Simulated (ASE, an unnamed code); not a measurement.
# SnO2(001) slab (96 atoms) in motion, part 2 of 2

How do the atoms of SnO2(001) slab (96 atoms) move, and what local order do they keep?

unnamed code; Kohn-Sham DFT, PBEsol, PAW (set soft_2), plane waves.

The cell: 32 Sn and 64 O. The Brillouin zone is sampled at Γ only, in a cell whose shortest periodic width is 9 Å.

So far. Step 3 (Dynamics at 600 K): Over the second half of 80 fs the temperature averages 535 K, rising from about 465 to 557 K (means over the first and last quarter of that half). The conserved energy stays within 0.039 meV/atom, peak to peak. From first frame to last Sn has the largest mean square displacement, 0.036 Å² at the end; the farthest move is 0.52 Å. The run spans 0.08 ps, too short for its means to be equilibrium values.

## (5) Single point at the last frame

The last frame is solved again with fuller output, to read the electronic structure of a thermally displaced geometry.

File input.yaml:

```yaml
crystal:
  lattice:
    - [9.474, 0.0, 0.0]
    - [0.0, 9.474, 0.0]
    - [0.0, 0.0, 23.151]
  atoms:
    - { symbol: Sn, position: [0.99797, 0.00175, 0.25974] }
    - { symbol: Sn, position: [0.25095, 0.25062, 0.32914] }
    - { symbol: O, position: [0.15302, 0.15437, 0.25937] }
    - { symbol: O, position: [0.34694, 0.34778, 0.25783] }
    [... 86 atom lines left out ...]
    - { symbol: Sn, position: [0.49151, 0.50752, 0.68743] }
    - { symbol: Sn, position: [0.72401, 0.75593, 0.7318] }
    - { symbol: O, position: [0.64826, 0.64774, 0.66691] }
    - { symbol: O, position: [0.84657, 0.8602, 0.67953] }
    - { symbol: O, position: [0.58187, 0.89556, 0.75259] }
    - { symbol: O, position: [0.88059, 0.61634, 0.74578] }
kpoints:
  mp_grid: { grid: [1, 1, 1] }
hamiltonian:
  xc: pbesol
scf:
  occupations: { method: gaussian, width: 0.025 }
output:
  forces: true
  populations: true
  dos:
    method: { smearing: { sigma: 0.15 } }
    de: 0.1
    projected: { site_lists: { O: [O], Sn: [Sn] } }
  eigenvalues: true
  write_density: true
  write_potential: true
  volumetric_format: npy
  elf: true
```

Run with:

```bash
dft run input.yaml --threads 4 --pin off --max-ram 8192MiB --backend cpu --events-out ev --progress --plain --runs-dir out
```

The job ended after 52 s (4 threads of Intel Xeon Platinum 8559C (Emerald Rapids), shared host; peak memory 3 GiB; 3.2 min of CPU time).

The program notes that the exchange-correlation potential is rough where the density is thin.

Read from the output:

```yaml
free_energy: -226258.0772 eV
free_energy_per_atom: -2356.8550 eV/atom
scf_cycles: 23
r_m_s_force_component: 0.9055 eV/Å
longest_force: 4.361 eV/Å
fermi_energy: 2.555 eV
levels_partly_filled_by_over_2_per_cent: 3
spilling_of_the_projection: 0.005391
```

Neighbours are counted within 2.73 Å (O-Sn), the cutoffs taken from the dynamics.

Length of the force by element and coordination:

| element | coordination | atoms | mean length of the force (eV/Å) | spread | least | most |
| --- | --- | --- | --- | --- | --- | --- |
| O | all | 64 | 1.11 | 0.628 | 0.077 | 2.42 |
| O | 2 | 16 | 1.64 | 0.614 | 0.514 | 2.40 |
| O | 3 | 48 | 0.935 | 0.525 | 0.077 | 2.42 |
| Sn | all | 32 | 1.85 | 0.832 | 0.407 | 4.36 |
| Sn | 4 | 8 | 2.22 | 0.537 | 1.50 | 3.37 |
| Sn | 6 | 24 | 1.73 | 0.875 | 0.407 | 4.36 |

Löwdin charges by element and coordination (they lack the spilled electrons, 0.047 e an atom on average):

| element | coordination | atoms | mean charge (e) | spread | least | most |
| --- | --- | --- | --- | --- | --- | --- |
| O | all | 64 | -0.771 | 0.0212 | -0.793 | -0.706 |
| O | 2 | 16 | -0.744 | 0.0253 | -0.791 | -0.706 |
| O | 3 | 48 | -0.780 | 0.0082 | -0.793 | -0.756 |
| Sn | all | 32 | 1.68 | 0.0442 | 1.56 | 1.74 |
| Sn | 4 | 8 | 1.64 | 0.0636 | 1.56 | 1.74 |
| Sn | 6 | 24 | 1.70 | 0.0209 | 1.66 | 1.72 |

States in the cell by windows of 1 eV, zero at the Fermi level; the larger projections on atomic orbitals stand beside the total:

| from (eV) | to (eV) | total | O p | Sn p | Sn s |
| --- | --- | --- | --- | --- | --- |
| -14 | -9 | 0.0 | 0.0 | 0.0 | 0.0 |
| -9 | -8 | 5.5 | 3.1 | 0.1 | 2.2 |
| -8 | -7 | 13.1 | 7.4 | 0.6 | 4.6 |
| -7 | -6 | 35.4 | 20.4 | 1.4 | 10.8 |
| -6 | -5 | 19.0 | 12.8 | 3.1 | 2.0 |
| -5 | -4 | 32.9 | 24.7 | 6.4 | 0.7 |
| -4 | -3 | 55.9 | 43.9 | 8.5 | 0.9 |
| -3 | -2 | 61.6 | 52.4 | 5.5 | 0.6 |
| -2 | -1 | 79.0 | 75.0 | 1.3 | 0.4 |
| -1 | 0 | 79.6 | 76.5 | 1.0 | 0.6 |
| 0 | 1 | 7.9 | 4.1 | 1.2 | 2.0 |
| 1 | 2 | 6.0 | 2.4 | 1.6 | 1.7 |
| 2 | 3 | 6.0 | 2.2 | 1.4 | 1.8 |
| 3 | 4 | 5.7 | 2.1 | 0.8 | 2.1 |
| 4 | 5 | 23.6 | 7.0 | 5.3 | 8.1 |

Between -23 and -14 eV lie 448 more states.

The levels nearest the highest filled one (over half full), pooled over k-points and spins:

| level less the highest filled one (eV) | occupation |
| --- | --- |
| -0.264 | 2 |
| -0.218 | 2 |
| -0.147 | 2 |
| -0.0868 | 2 |
| -0.0119 | 1.81 |
| 0 | 1.47 |
| 0.0174 | 0.721 |
| 0.516 | 0 |
| 0.738 | 0 |
| 1.66 | 0 |
| 1.67 | 0 |
| 1.79 | 0 |

Planar average of the electrostatic potential energy along the normal, with the Fermi level as zero, after a running mean with a triangular window 4 Å wide at its base:

| height (Å) | potential energy (eV) |
| --- | --- |
| 0.0 | 5.95 |
| 0.7 | 5.92 |
| 1.3 | 5.90 |
| 2.0 | 5.88 |
| 2.6 | 5.85 |
| 3.3 | 5.69 |
| 3.9 | 5.16 |
| 4.6 | 3.75 |
| 5.2 | 2.17 |
| 5.9 | 0.13 |
| 6.5 | -0.90 |
| 7.2 | -1.55 |
| 8.0 | -1.69 |
| 8.5 | -1.67 |
| 9.3 | -1.78 |
| 9.8 | -1.67 |
| 10.6 | -1.79 |
| 11.1 | -1.85 |
| 11.9 | -1.89 |
| 12.4 | -1.95 |
| 13.2 | -1.66 |
| 13.7 | -1.56 |
| 14.5 | -1.51 |
| 15.0 | -1.60 |
| 15.8 | -2.02 |
| 16.5 | -1.82 |
| 17.1 | -1.09 |
| 17.8 | 0.93 |
| 18.4 | 2.93 |
| 19.1 | 4.84 |
| 19.7 | 5.73 |
| 20.4 | 6.01 |
| 21.0 | 6.01 |
| 21.7 | 5.99 |
| 22.3 | 5.97 |
| 23.0 | 5.95 |

Valence density in the ca plane at fractional y = 0.002, with atoms of Sn within 0.2 Å of it. It is the smooth field of the valence electrons, not physical close to the nuclei.

Ten steps, logarithmic in the rise over the least value, from '0' (0 e/Å³) to '9' (14 e/Å³), each cell a mean:
```
01479863222589752222589852222358864100000000
01246532332345432222356532232234532110000000
00122222222122212221123222232112211111000000
00011111111111111111111111121111111111000000
00000000000000000000000000110000000000000000
00000000000000000000000000000000000000000000
00000000000000000000000000010000000000000000
00000001111000000110000001221100000000000000
00011111221111111221111112332111111111000000
01234322222233322222234322333223322221000000
01367742222467632222467642222257753221000000
02589963222589852223589852112379974211000000
02479853222589852223589752222368974211000000
01245532232356532222356532222245642221000000
00122222222222212222222212222122221211000000
00011111111111111111111111111111111111000000
00000000000000000000000000000000000000000000
00000000000000000000000000000000000000000000
00000000000000000000000000000000000000000000
00000000111000000111000001111000001111000000
00011111221111111221111111221111112221000000
00133322222234322222233322222224432221000000
01367743222478742222467642222257863211000000
02489963222589852112589852111369984210000000
```
Columns run along c (16.0 Å, from fractional 0.19 to 0.88 of the cell), rows up along a (9.5 Å). Atoms in or near the plane, at fractional coordinates: Sn at (0.26, 0.00), Sn at (0.40, 0.00), Sn at (0.54, 0.99), Sn at (0.69, 0.01), Sn at (0.26, 0.50), Sn at (0.40, 0.50), Sn at (0.54, 0.50), Sn at (0.69, 0.50).

Electrostatic potential energy in the ca plane at fractional y = 0.002, with atoms of Sn within 0.2 Å of it. With pseudopotentials it is smooth inside the atoms' cores, unlike the true potential.

Ten even steps from '0' (-15 eV) to '9' (22 eV), each cell a mean:
```
99214430696024421897035541278204566666666666
11034541010145530120145553000035666666666666
22355554323455553212455555433455666666666666
55566666555566665555566666555566666666666666
66666666666666666666666666666666666666666666
66666666666666666666666666666666666666666666
66666666666666666666666666666666666666666666
56666666656666666556666666655666666666666666
44556655444556555444555565544556666666666666
00245543101355542001355554100245666666666666
64024430252035420362045541044024566666666666
99314421898024412997035540599304566666666666
98114420797024421795035540499214566666666666
10034530020145530010145542011035566666666666
22455554212455554223455554312345666666666666
55566665555566665555566666555556666666666666
66666666666666666666666666666666666666666666
66666666666666666666666666666666666666666666
66666666666666666666666666666666666666666666
56666666555666666655666666555566666666666666
44556655444556655444556665433455666666666666
00245542000245543101355553100035566666666666
54024430374035530251035541167114566666666666
99304421899124421897025540599504566666666666
```
Columns run along c (16.0 Å, from fractional 0.26 to 0.95 of the cell; values clipped at the 3rd and 97th percentile), rows up along a (9.5 Å). Atoms in or near the plane, at fractional coordinates: Sn at (0.26, 0.00), Sn at (0.40, 0.00), Sn at (0.54, 0.99), Sn at (0.69, 0.01), Sn at (0.26, 0.50), Sn at (0.40, 0.50), Sn at (0.54, 0.50), Sn at (0.69, 0.50).

Mean Löwdin charges: O -0.77, Sn +1.68 e (they miss 0.54 % of the electrons, so they add up to more than the cell's charge). Within 0.4 eV of the Fermi level the largest share is O p (91 % of the projected weight). The potential slopes across the vacuum by 0.032 eV/Å: the slab bears a dipole, and with periodic images along the normal there is no flat vacuum level to read.

A closer look about Sn91, which bears the longest force among the free atoms: 13 atoms, nearest first, numbered in the order of the input, with positions taken from that point.

| atom | x | y | z | distance (Å) | bonds | Löwdin charge (e) | Fx | Fy | Fz (eV/Å) |
| --- | --- | --- | --- | --- | --- | --- | --- | --- | --- |
| Sn91 | 0.00 | 0.00 | 0.00 | 0.00 | 6 | 1.71 | 0.14 | 0.24 | -4.35 |
| O71 | 1.02 | -0.73 | 1.49 | 1.95 | 2 | -0.78 | 0.01 | -0.04 | 1.69 |
| O48 | -1.09 | 0.87 | 1.37 | 1.96 | 2 | -0.78 | -0.32 | 0.39 | 1.66 |
| O22 | -1.35 | -1.45 | -0.40 | 2.02 | 3 | -0.78 | 0.07 | 0.03 | 0.02 |
| O93 | 1.49 | 1.33 | -0.48 | 2.05 | 3 | -0.77 | -0.33 | 0.37 | 0.29 |
| O42 | -0.92 | 0.93 | -1.77 | 2.20 | 3 | -0.78 | 0.23 | -0.52 | -0.76 |
| O65 | 1.02 | -0.93 | -1.80 | 2.27 | 3 | -0.76 | -0.09 | -0.42 | -0.36 |
| Sn68 | 2.35 | -2.07 | 1.18 | 3.34 | 4 | 1.68 | 1.79 | -2.85 | -0.22 |
| Sn92 | 2.20 | 2.35 | 1.03 | 3.38 | 4 | 1.71 | 0.90 | -0.74 | 0.94 |
| Sn85 | 0.09 | 0.00 | -3.39 | 3.39 | 6 | 1.66 | -0.58 | -0.97 | -0.15 |
| Sn20 | -2.15 | -2.37 | 1.14 | 3.39 | 4 | 1.66 | -1.83 | 0.00 | -0.44 |
| Sn44 | -2.38 | 2.26 | 1.09 | 3.46 | 4 | 1.74 | 1.30 | 1.33 | -0.26 |
| O69 | 1.42 | -3.17 | -0.20 | 3.48 | 3 | -0.77 | -0.07 | -0.29 | -0.59 |

The column of bonds counts only the pairs O-Sn within 2.73 Å; other neighbours, such as metal atoms beside each other in a compound, aren't counted, and periodic images can show an atom twice.

## (6) What came out

```yaml
mean_temperature_second_half: 535.2 K
temperature_swing_second_half: 44.36 K
slope_of_the_conserved_energy_against_time_by_least_squares: 0.0232 meV/atom/ps
free_energy_per_atom: -2356.8550 eV/atom
r_m_s_force_component: 0.9055 eV/Å
wall_time_of_the_3_dft_runs: 21 min
```

In words: Over the second half of 80 fs the temperature averages 535 K, rising from about 465 to 557 K (means over the first and last quarter of that half). The conserved energy stays within 0.039 meV/atom, peak to peak. The run spans 0.08 ps, too short for its means to be equilibrium values. With the cutoffs above, 75 % of O atoms have 3 and 75 % of Sn atoms have 6 bonded neighbours. 3 levels are partly filled by over 2 % (at Γ alone), and the list of levels jumps by 0.92 eV between +0.74 and +1.66 eV: the Fermi level sits among few, sparse states, as at a band edge, among defect levels or in a metal whose levels bunch into shells on a coarse mesh.

**Limits.** The slab bears a dipole and has periodic images along its normal, so a spurious field crosses the vacuum.

[Logs are printed without paths, hosts, clocks, repeated set-up lines and the standing remarks that a program may print on its own settings, such as how far it seeks lower states.]

[Hosts, paths, dates, database ids (printed as entryN), source tags and the programs' standing remarks are cut or masked in the printed files.]
